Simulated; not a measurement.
# 3-layer 1T-PbCl2 (AA) in a perpendicular field, part 2 of 3

Aim: how the 3-layer 1T-PbCl2 (AA) screens a field along its normal, and what the field does to its bands. A positive field points along +c.

Plane-wave DFT, PBE-D3(BJ), built-in PAW.

So far, gap on the k-mesh (eV): step 2 (relaxing the slab) 2.85.

## Step 3: Single point, field 0, start network

A sawtooth potential applies the field, turning back in the middle of the vacuum. With the dipole correction the typed value is the field outside the slab. The induced dipole is small, so the SCF threshold is tight.

The cell differs from the one that the last finished run ended in (c 60.783 → 32.434 Å).

Contents of input.yaml:

```yaml
crystal:
  lattice:
    - [4.3464674657, 0.0, 0.0]
    - [-2.1732337329, 3.7641512421, 0.0]
    - [0.0, 0.0, 32.434182078]
  atoms:
    - { symbol: Cl, position: [0.6666666667, 0.3333333333, 0.2774850304] }
    - { symbol: Pb, position: [0.0, 0.0, 0.3238936712] }
    - { symbol: Cl, position: [0.3333333333, 0.6666666667, 0.3699860984] }
    - { symbol: Cl, position: [0.6666666667, 0.3333333333, 0.4539576582] }
    - { symbol: Pb, position: [0.0, 0.0, 0.5] }
    - { symbol: Cl, position: [0.3333333333, 0.6666666667, 0.5460423418] }
    - { symbol: Cl, position: [0.6666666667, 0.3333333333, 0.6300139016] }
    - { symbol: Pb, position: [0.0, 0.0, 0.6761063288] }
    - { symbol: Cl, position: [0.3333333333, 0.6666666667, 0.7225149696] }
kpoints:
  mp_grid: { grid: [18, 18, 1] }
  band_path:
    path: [[0, 0, 0], [0.5, 0, 0], [0.33333333, 0.33333333, 0], [0, 0, 0]]
    npoints: 16
hamiltonian:
  xc: pbe
  dispersion: d3bj
scf:
  occupations: { method: fermi_dirac, width: 0.02585 }
  convergence: { dr2_threshold: 1.0e-10 }
efield:
  axis: 3
  dipole_correction: true
  ramp_position: 0.97
  ramp_width: 0.06
  amplitude: 0
output:
  dos: { projected: true, e_range: [-6, 5] }
  bader: true
  write_potential: true
  write_density: true
  volumetric_format: npy
  elf: true
```

Run with:

```bash
> dft run input.yaml --threads 4 --pin off --max-ram 6144MiB --backend cpu --events-out ev --progress --plain --runs-dir out
```

Numbers of over 12 decimals in the logs are rounded to 6 here.

Output:

```text
[...]
Crystal: 9 atoms, lattice volume = 530.648 Å³
Basis set: ecut = 420 eV, 10471 PW (Γ)
Bands: 51, of which v1, the nominal top of the filled ones, is band 42 counted from 1 (41 counted from 0)
Symmetry: 6 space group operations
k-points: 37 of 324 (time reversal used)
[...]
SCF iter   1: F=—  HF=-42208.172794 eV  |F-HF|=—  |Δ(HF+E_count)|=         —  Δρ=7.84e-4  dr2=8.43e-3  ethr=1.77e-3  p=0.000 e·Å  D=9.48e-14 V/Å  ΔV_dip=-0.00 eV  dr2_dipole=3.48e-10  V_vac-E_F(+/−)=5.81/5.81 eV  ⟨swp⟩=12.4  Hψ=9509  notcnv=0  defer=1
efield: sawtooth ramp at fractional position 0.9700 (set: `efield.ramp_position`, or a place that a band, a saddle search or an elastic batch's reference lends), width 0.0600; the density the first Hamiltonian is built on has a dipole p = 0.000 e·Å; the dipole correction subtracts the counter field D = 9.48e-14 V/Å, which shifts the + side's vacuum level by -0.00 eV against the − side's; the planar-averaged density in the ramp window peaks in size at 2.5e-6 e/Å³
[...]
SCF iter   2: F=—  HF=-42208.173030 eV  |F-HF|=—  |Δ(HF+E_count)|=   2.36e-4  Δρ=3.26e-4  dr2=1.41e-3  ethr=1.00e-5  p=-0.000 e·Å  D=-3.52e-6 V/Å  ΔV_dip=0.00 eV  dr2_dipole=2.48e-9  V_vac-E_F(+/−)=5.73/5.73 eV  ⟨swp⟩=2.2  Hψ=3970  notcnv=0  defer=95
[...]
SCF iter  10: F=-42208.173356 eV  HF=-42208.173356 eV  |F-HF|=0.00e0  |Δ(HF+E_count)|=  7.28e-12  Δρ=3.71e-8  dr2=1.14e-11  ethr=1.00e-12  p=0.000 e·Å  D=5.46e-8 V/Å  ΔV_dip=-0.00 eV  dr2_dipole=2.24e-13  V_vac-E_F(+/−)=5.75/5.75 eV  ⟨swp⟩=7.0  Hψ=5505  notcnv=0
SCF 1 converged in 10 iterations: F = -42208.173356 eV  dr2 = 1.14e-11
[...]
NSCF: frozen V_eff on 49 k-points
efield: sawtooth ramp at fractional position 0.9700 (kept from the solve that this one continues, or follows in the run), width 0.0600; the density the first Hamiltonian is built on has a dipole p = 0.000 e·Å; the dipole correction subtracts the counter field D = 5.46e-8 V/Å, which shifts the + side's vacuum level by -0.00 eV against the − side's; the planar-averaged density in the ramp window peaks in size at 2.5e-7 e/Å³
[...]
SCF converged after 10 iterations
Free energy (F): -42208.173356 eV
[...]
Internal energy: -42208.173356 eV  (E = F + TS)
E sigma→0 (E₀):  -42208.173356 eV
Fermi energy:    -0.335749 eV
Dipole field:    D = -0.000000 V/Å  (p = -0.000001 e·Å, saw-weighted, corrected)
Work function:   Φ+ = 5.7465 eV   Φ− = 5.7465 eV
Levels:          The Fermi level and band energies are counted from a zero that moves with the ramp; work functions are not
[...]
--- Band table (eV; the first three rows and the last of 37) ---
  k-point 0: bands = [... 38 lower, -2.8219, -2.7212, -2.3368, -2.1255, 1.0670, 1.1776, 1.2980, 2.8543, ... 5 higher]
  k-point 1: bands = [... 38 lower, -2.7946, -2.6414, -2.3206, -2.1344, 1.1400, 1.2466, 1.3633, 2.8413, ... 5 higher]
  k-point 2: bands = [... 38 lower, -2.7441, -2.4559, -2.2803, -2.1566, 1.3309, 1.4324, 1.5429, 2.7313, ... 5 higher]
  k-point 36: bands = [... 38 lower, -2.7945, -2.0896, -1.9248, -1.7792, 3.0672, 3.0672, 3.2064, 3.2064, ... 5 higher]
--- Bader charges: 9 sites ---
  site symbol  charge [e]  shift [e]
     0     Cl     -0.6399     0.0000
     1     Pb      1.2784     0.0000
     2     Cl     -0.6385     0.0000
     3     Cl     -0.6384     0.0000
     4     Pb      1.2768     0.0000
     5     Cl     -0.6384     0.0000
     6     Cl     -0.6385     0.0000
     7     Pb      1.2784     0.0000
     8     Cl     -0.6399     0.0000
  estimated error of the sums over rays = 1.7e-4 e
```

The job ended after 39 s (4 threads of Intel Xeon Platinum 8488C (Sapphire Rapids), shared host; peak memory 1.8 GiB; 2.6 min of CPU time).

Reading the cycles: dr2 is the Hartree energy of the density residual (eV), the measure of convergence; HF is the Harris–Foulkes estimate of the energy, which meets the free energy F at convergence.

Numbers from this step:

* dipole along the normal: -9.87e-7 e·Å
* gap along the path: 2.846 eV
* smallest direct gap along the path: 3.193 eV
* ionisation energy, upper face: 7.190 eV
* electron affinity, upper face: 4.344 eV
* gap, the smaller of path and mesh: 2.846 eV

Running mean over a fixed 2.7 Å (it still follows the layers) of the planar mean; the ramp of the sawtooth is left out. Table of electron's electrostatic potential energy less the Fermi level by z:

```csv
z (Å),electron's electrostatic potential energy less the Fermi level (eV)
4,5.75
5,5.75
6,5.73
7,5.34
8,2.62
9,-1.03
10,-4.22
11,-4.25
12,-1.13
13,1.66
14,1.31
15,-2.28
16,-4.38
17,-3.80
18,0.0362
19,1.78
20,0.551
21,-3.36
22,-4.35
23,-2.83
24,1.24
25,4.41
26,5.69
27,5.74
28,5.75
29,5.75
```

The density of states has structure finer than the step of the table below, so its rows give means over 0.2 eV, whole bins alone (the curve runs from -6 to 3.02 eV). Peaks (eV: height): -3.35: 25.0, -2.88: 36.3, -2.80: 25.1, -2.72: 30.7, -2.47: 30.5, -1.75: 40.2, -1.67: 19.9.

Table of density of states by energy, zero at the Fermi level of the run, which the smearing sets inside the gap; means over each step:

```
energy (eV)  density of states (states/eV a cell)
       -4.8                                     0
       -4.6                                  2.84
       -4.4                                  7.30
       -4.2                                  10.5
       -4.0                                  11.7
       -3.8                                  13.1
       -3.6                                  12.3
       -3.4                                  15.2
       -3.2                                  11.5
       -3.0                                  13.1
       -2.8                                  23.3
       -2.6                                  19.0
       -2.4                                  9.80
       -2.2                                 0.390
       -2.0                                  4.35
       -1.8                                  18.4
       -1.6                                  7.03
       -1.4                                 0.353
       -1.2                                     0
       -1.0                                     0
       -0.8                                     0
       -0.6                                     0
       -0.4                                     0
       -0.2                                     0
        0.0                                     0
        0.2                                     0
        0.4                                     0
        0.6                                     0
        0.8                                     0
        1.0                                     0
        1.2                                     0
        1.4                                 0.140
        1.6                                 0.757
        1.8                                  1.26
        2.0                                  1.70
        2.2                                  3.33
        2.4                                  7.11
        2.6                                  6.17
        2.8                                  4.39
```

Projected DOS per atom over height of the atomic layer and energy from the Fermi level. Layers: Cl Pb Cl Cl Pb Cl Cl Pb Cl from below.

Ten even steps from '0' (0.00 states/eV) to '9' (3.25 states/eV), each cell a mean:
```
030040030
050040050
010010010
000000000
000000000
000000000
000000000
000000000
000000000
000000000
000000000
525525525
000000000
808707808
906808609
516616615
425525524
324424423
001111100
000000000
000000000
000000000
```
Columns: height of the atomic layer (Å) from 9 to 23.4 (not evenly spaced); rows upwards: energy from the Fermi level (eV) from -5.96 to 2.95.

The electronic bands at the labelled points (eV, zero at the Fermi level of the run, which the smearing sets inside the gap):

```csv
point,band 39,band 40,band 41,band 42,band 43,band 44,band 45,band 46
Γ,-2.49,-2.39,-2.00,-1.79,1.40,1.51,1.63,3.19
halfway,-2.41,-1.97,-1.82,-1.69,2.13,2.26,2.40,3.11
M,-2.61,-1.89,-1.84,-1.79,2.38,2.40,2.43,3.90
halfway,-2.49,-1.76,-1.70,-1.63,2.78,2.82,2.88,3.77
K,-2.46,-1.75,-1.59,-1.44,3.40,3.40,3.54,3.54
halfway,-2.43,-1.80,-1.76,-1.72,2.50,2.62,2.76,2.83
Γ,-2.49,-2.39,-2.00,-1.79,1.40,1.51,1.63,3.19
```

Electrostatic potential energy in the ca plane at fractional y = 0.000, with atoms of Pb within 0.2 Å of it. With pseudopotentials it is smooth inside the atoms' cores, unlike the true potential.

Ten even steps from '0' (-40 eV) to '9' (5 eV), each cell a mean:
```
99999999999999999999861010058999999984011027
99999999999999999999985100478999999987200158
99999999999999999999988656789999999998766789
99999999999999999999999888999999999999888899
99999999999999999999999999999999999999999999
99999999999999999999999999999999999999999999
99999999999999999999999999999999999999999999
99999999999999999999998878899999999999887889
99999999999999999999987323689999999998522478
99999999999999999999872000168999999986000037
99999999999999999999860031058999999984023017
```
Columns run along c (16.0 Å, from fractional 0.05 to 0.55 of the cell; values clipped at the 3rd and 97th percentile), rows up along a (4.3 Å). Atoms in or near the plane, at fractional coordinates: Pb at (0.32, 0.00), Pb at (0.50, 0.00).

ELF in the ca plane at fractional y = 0.000, with atoms of Pb within 0.2 Å of it. It is the smooth field of the valence electrons, not physical close to the nuclei.

Ten even steps from '0' (0.00) to '9' (0.70), each cell a mean:
```
00000000000000000000255201553000000136410364
00000000000000000000135545531000000024655653
00000000000000000122113454321210001212355421
00000000000000001356632121135640014653111124
00000000000000013589974101379961027996200158
00000000000000013589985101489961027997300269
00000000000000012478863111257851016875211136
00000000000000001234322233223420013432233222
00000000000000000001124566421000000113566542
00000000000000000000146423652000000025532464
00000000000000000000355100553100000146300265
```
Columns run along c (16.0 Å, from fractional 0.05 to 0.55 of the cell), rows up along a (4.3 Å). Atoms in or near the plane, at fractional coordinates: Pb at (0.32, 0.00), Pb at (0.50, 0.00).

Valence density in the ca plane at fractional y = 0.000, with atoms of Pb within 0.2 Å of it. It is the smooth field of the valence electrons, not physical close to the nuclei.

Ten steps, logarithmic in the rise over the least value, from '0' (0.00 × 1e0 e/Å³) to '9' (9.10 × 1e0 e/Å³), each cell a mean:
```
00000000000000000000136898631000000024799852
00000000000000000000124676421000000013567642
00000000000000000000112333211000000011233321
00000000000000000001111111111110001111111111
00000000000000000011221111122210001222111112
00000000000000000012221101122210011222110112
00000000000000000011211111112110001121111112
00000000000000000001111222211100000111222211
00000000000000000000123455321000000012455431
00000000000000000000125787531000000013688742
00000000000000000000136899741000000024799863
```
Columns run along c (16.0 Å, from fractional 0.05 to 0.55 of the cell), rows up along a (4.3 Å). Atoms in or near the plane, at fractional coordinates: Pb at (0.32, 0.00), Pb at (0.50, 0.00).

The gap is 2.85 eV, with the valence edge 7.19 eV and the conduction edge 4.34 eV under the upper vacuum level. Spin-orbit coupling, left out in this run, matters for the bands of elements this heavy.

## Step 4: Atoms held, field 0.1 V/Å

Edit input.yaml of step 3 so:

```diff
@@ -29,8 +29,6 @@
   dipole_correction: true
-  ramp_position: 0.97
-  ramp_width: 0.06
-  amplitude: 0
+  ramp_position: 0.9605
+  ramp_width: 0.0789
+  amplitude: 0.1
 output:
-  dos: { projected: true, e_range: [-6, 5] }
-  bader: true
   write_potential: true
@@ -38,2 +36 @@
   volumetric_format: npy
-  elf: true
```

Output:

```text
[...]
Crystal: 9 atoms, lattice volume = 530.648 Å³
Basis set: ecut = 420 eV, 10471 PW (Γ)
Bands: 51, of which v1, the nominal top of the filled ones, is band 42 counted from 1 (41 counted from 0)
Symmetry: 6 space group operations
k-points: 37 of 324 (time reversal used)
[...]
k-point 0: bands = [... 38 lower, -2.9336, -2.6133, -2.3568, -2.0784, 0.9643, 1.1851, 1.3926, 2.7378, ... 5 higher]
  k-point 1: bands = [... 38 lower, -2.8524, -2.5797, -2.3369, -2.0810, 1.0360, 1.2529, 1.4603, 2.6993, ... 5 higher]
  k-point 2: bands = [... 38 lower, -2.7260, -2.4939, -2.2832, -2.0792, 1.2260, 1.4351, 1.6441, 2.5941, ... 5 higher]
  k-point 36: bands = [... 38 lower, -2.7172, -2.1694, -1.9295, -1.6943, 2.9702, 2.9826, 3.1696, 3.2161, ... 5 higher]
[key lines of the parts left out:]
SCF converged after 12 iterations
Free energy (F): -42208.178701 eV
Fermi energy:    -0.341664 eV
Dipole field:    D = 0.036453 V/Å  (p = 0.106900 e·Å, saw-weighted, corrected)
```

It took 32 s on 4 threads; peak memory 1.6 GiB.

The dipole is 0.107 e·Å, and the gap 2.659 eV.

## Step 5: Atoms held, field -0.1 V/Å

Edit input.yaml of step 4 so:

```diff
@@ -31,3 +31,3 @@
   ramp_width: 0.0789
-  amplitude: 0.1
+  amplitude: -0.1
 output:
```

Output:

```text
[...]
Crystal: 9 atoms, lattice volume = 530.648 Å³
Basis set: ecut = 420 eV, 10471 PW (Γ)
Bands: 51, of which v1, the nominal top of the filled ones, is band 42 counted from 1 (41 counted from 0)
Symmetry: 6 space group operations
k-points: 37 of 324 (time reversal used)
[...]
k-point 0: bands = [... 38 lower, -2.9338, -2.6135, -2.3570, -2.0787, 0.9640, 1.1849, 1.3924, 2.7376, ... 5 higher]
  k-point 1: bands = [... 38 lower, -2.8526, -2.5799, -2.3371, -2.0812, 1.0358, 1.2527, 1.4601, 2.6991, ... 5 higher]
  k-point 2: bands = [... 38 lower, -2.7262, -2.4941, -2.2834, -2.0794, 1.2258, 1.4349, 1.6439, 2.5939, ... 5 higher]
  k-point 36: bands = [... 38 lower, -2.7174, -2.1696, -1.9297, -1.6945, 2.9700, 2.9824, 3.1694, 3.2159, ... 5 higher]
[key lines of the parts left out:]
SCF converged after 12 iterations
Free energy (F): -42208.178701 eV
Fermi energy:    -0.341871 eV
Dipole field:    D = -0.036453 V/Å  (p = -0.106900 e·Å, saw-weighted, corrected)
```

Run time: 33 s. Hardware: 4 threads; peak memory 1.6 GiB; 2.1 min of CPU time.

The dipole is -0.107 e·Å, and the gap 2.659 eV.

## Step 6: Single point, field 0.2 V/Å

Edit input.yaml of step 5 so:

```diff
@@ -31,3 +31,3 @@
   ramp_width: 0.0789
-  amplitude: -0.1
+  amplitude: 0.2
 output:
```

Output:

```text
[...]
Crystal: 9 atoms, lattice volume = 530.648 Å³
Basis set: ecut = 420 eV, 10471 PW (Γ)
Bands: 51, of which v1, the nominal top of the filled ones, is band 42 counted from 1 (41 counted from 0)
Symmetry: 6 space group operations
k-points: 37 of 324 (time reversal used)
[...]
k-point 0: bands = [... 38 lower, -2.7978, -2.5200, -2.3476, -1.9727, 0.7978, 1.1865, 1.5552, 2.5651, ... 5 higher]
  k-point 1: bands = [... 38 lower, -2.7812, -2.5184, -2.3185, -1.9646, 0.8688, 1.2538, 1.6238, 2.5210, ... 5 higher]
  k-point 2: bands = [... 38 lower, -2.7179, -2.5194, -2.2580, -1.9328, 1.0580, 1.4346, 1.8089, 2.4172, ... 5 higher]
  k-point 36: bands = [... 38 lower, -2.5693, -2.3222, -1.9317, -1.5391, 2.8102, 2.8237, 3.0035, 3.2196, ... 5 higher]
[key lines of the parts left out:]
SCF converged after 12 iterations
Free energy (F): -42208.194737 eV
Fermi energy:    -0.345098 eV
Dipole field:    D = 0.072915 V/Å  (p = 0.213827 e·Å, saw-weighted, corrected)
```

It took 34 s on 4 threads; peak memory 1.6 GiB.

The dipole is 0.214 e·Å, and the gap 2.337 eV.

## Step 7: Single point, field -0.2 V/Å

Edit input.yaml of step 6 so:

```diff
@@ -31,3 +31,3 @@
   ramp_width: 0.0789
-  amplitude: 0.2
+  amplitude: -0.2
 output:
```

Output:

```text
[...]
Crystal: 9 atoms, lattice volume = 530.648 Å³
Basis set: ecut = 420 eV, 10471 PW (Γ)
Bands: 51, of which v1, the nominal top of the filled ones, is band 42 counted from 1 (41 counted from 0)
Symmetry: 6 space group operations
k-points: 37 of 324 (time reversal used)
[...]
k-point 0: bands = [... 38 lower, -2.7982, -2.5204, -2.3480, -1.9731, 0.7974, 1.1861, 1.5548, 2.5647, ... 5 higher]
  k-point 1: bands = [... 38 lower, -2.7816, -2.5188, -2.3189, -1.9650, 0.8684, 1.2533, 1.6234, 2.5206, ... 5 higher]
  k-point 2: bands = [... 38 lower, -2.7183, -2.5198, -2.2584, -1.9332, 1.0576, 1.4342, 1.8085, 2.4168, ... 5 higher]
  k-point 36: bands = [... 38 lower, -2.5697, -2.3227, -1.9321, -1.5395, 2.8097, 2.8233, 3.0031, 3.2192, ... 5 higher]
[key lines of the parts left out:]
SCF converged after 12 iterations
Free energy (F): -42208.194737 eV
Fermi energy:    -0.345510 eV
Dipole field:    D = -0.072915 V/Å  (p = -0.213826 e·Å, saw-weighted, corrected)
```

It took 31 s on 4 threads; peak memory 1.6 GiB; 2.1 min of CPU time.

The dipole is -0.214 e·Å, and the gap 2.337 eV.

## Step 8: Atoms held, field 0.35 V/Å

Edit input.yaml of step 7 so:

```diff
@@ -29,6 +29,8 @@
   dipole_correction: true
-  ramp_position: 0.9605
-  ramp_width: 0.0789
-  amplitude: -0.2
+  ramp_position: 0.9425
+  ramp_width: 0.115
+  amplitude: 0.35
 output:
+  dos: { projected: true, e_range: [-6, 5] }
+  bader: true
   write_potential: true
@@ -36 +38,2 @@
   volumetric_format: npy
+  elf: true
```

Output:

```text
[...]
Crystal: 9 atoms, lattice volume = 530.648 Å³
Basis set: ecut = 420 eV, 10471 PW (Γ)
Bands: 51, of which v1, the nominal top of the filled ones, is band 42 counted from 1 (41 counted from 0)
Symmetry: 6 space group operations
k-points: 37 of 324 (time reversal used)
[...]
--- Bader charges: 9 sites ---
  site symbol  charge [e]  shift [e]
     0     Cl     -0.6554     0.0000
     1     Pb      1.2779     0.0000
     2     Cl     -0.6273     0.0000
     3     Cl     -0.6492     0.0000
     4     Pb      1.2764     0.0000
     5     Cl     -0.6272     0.0000
     6     Cl     -0.6493     0.0000
     7     Pb      1.2783     0.0000
     8     Cl     -0.6241     0.0000
  estimated error of the sums over rays = 1.8e-4 e
[key lines of the parts left out:]
SCF converged after 12 iterations
Free energy (F): -42208.238848 eV
Fermi energy:    -0.348726 eV
Dipole field:    D = 0.127653 V/Å  (p = 0.374348 e·Å, saw-weighted, corrected)
```

The job ended after 43 s (4 threads; peak memory 1.7 GiB).

The dipole is 0.374 e·Å, and the gap 1.815 eV.

(Part 2 of 3 ends here.)

[Logs are printed without paths, hosts, clocks, repeated set-up lines and the standing remarks that a program may print on its own settings, such as how far it seeks lower states.]

[Hosts, paths, dates, database ids (printed as entryN), source tags and the programs' standing remarks are cut or masked in the printed files.]

[Maps of the electrostatic potential energy from the program leave out the sawtooth potential of an applied field or a dipole correction, so their vacuum need not be flat; planar profiles and work functions include it.]
